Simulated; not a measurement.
## CO on Ru(0001): change of the work function: cost of one run

Plane-wave DFT, PBE, built-in PAW. The cell holds 18 atoms.

input.yaml

```yaml
crystal:
  lattice:
    - [5.4, 0.0, 0.0]
    - [2.7, 4.6765371804, 0.0]
    - [0.0, 0.0, 27.2995553656]
  atoms:
    - { symbol: Ru, position: [0.3333333333, 0.3333333333, 0.3296756991] }
    - { symbol: Ru, position: [0.0, 0.0, 0.4080066452] }
    - { symbol: Ru, position: [0.3333333333, 0.3333333333, 0.4871005367] }
[... 9 atom lines left out ...]
    - { symbol: Ru, position: [0.8333333333, 0.8333333333, 0.3296756991] }
    - { symbol: Ru, position: [0.5, 0.5, 0.4080066452] }
    - { symbol: Ru, position: [0.8333333333, 0.8333333333, 0.4871005367] }
    - { symbol: Ru, position: [0.5, 0.5, 0.5632765363] }
    - { symbol: C, position: [0.25, 0.0, 0.6278327664] }
    - { symbol: O, position: [0.25, 0.0, 0.6703243009] }
kpoints:
  mp_grid: { grid: [7, 7, 1] }
hamiltonian:
  xc: pbe
scf:
  occupations: { method: fermi_dirac, width: 0.1 }
  convergence: { dr2_threshold: 1.0e-08 }
efield:
  axis: 3
  dipole_correction: true
  ramp_position: 0.97
  ramp_width: 0.06
relax:
  f_tol: 0.02
  max_steps: 60
  constraints: [{ sites: [0, 1, 4, 5, 8, 9, 12, 13] }]
output:
  bader: true
  dos: { projected: true, e_range: [-8, 4] }
  write_potential: true
  write_density: true
  volumetric_format: npy
  elf: true
```

On the command line:

```console
$ dft run input.yaml --threads 4 --pin off --max-ram 12288MiB --backend cpu --events-out ev --progress --plain --runs-dir out
```

The cutoff in use is 420 eV. For reference, a run of the same kind (6 atoms, 49 k-points, 45 bands and 3,421 plane waves; 84 SCF cycles) took 2.1 min and 0.56 GiB on the same hardware.

What time and memory should one allow on 4 threads of Arm Neoverse V1, shared host?

A cutoff of 420 eV is a sphere of radius 10.5 Å⁻¹, so a cell of 689 Å³ holds about V·G³/6π² = 13,473 plane waves. At two electrons a band, the 266 electrons need 133 bands, and 27 more are carried. Symmetry cuts the 7×7×1 mesh from 49 to 16 points. The run has 16 k-points, 160 bands and 13,381 plane waves. Taking the work of a cycle as k-points × spins × bands × plane waves, that is 4.5 times the reference, or 9.6 min at the reference's 84 cycles. The run needed 107 SCF cycles over 12 ionic steps, which makes it about 12 min. One copy of the wavefunctions takes 0.51 GiB at 16 bytes a coefficient, against 0.11 GiB in the reference; grids, projectors and work arrays come on top. Measured: about 15 min, with a peak of 3.1 GiB. The estimate holds within 25 %.

[Logs are printed without paths, hosts, clocks, repeated set-up lines and the standing remarks that a program may print on its own settings, such as how far it seeks lower states.]

[Hosts, paths, dates, database ids (printed as entryN), source tags and the programs' standing remarks are cut or masked in the printed files.]

[Maps of the electrostatic potential energy from the program leave out the sawtooth potential of an applied field or a dipole correction, so their vacuum need not be flat; planar profiles and work functions include it.]
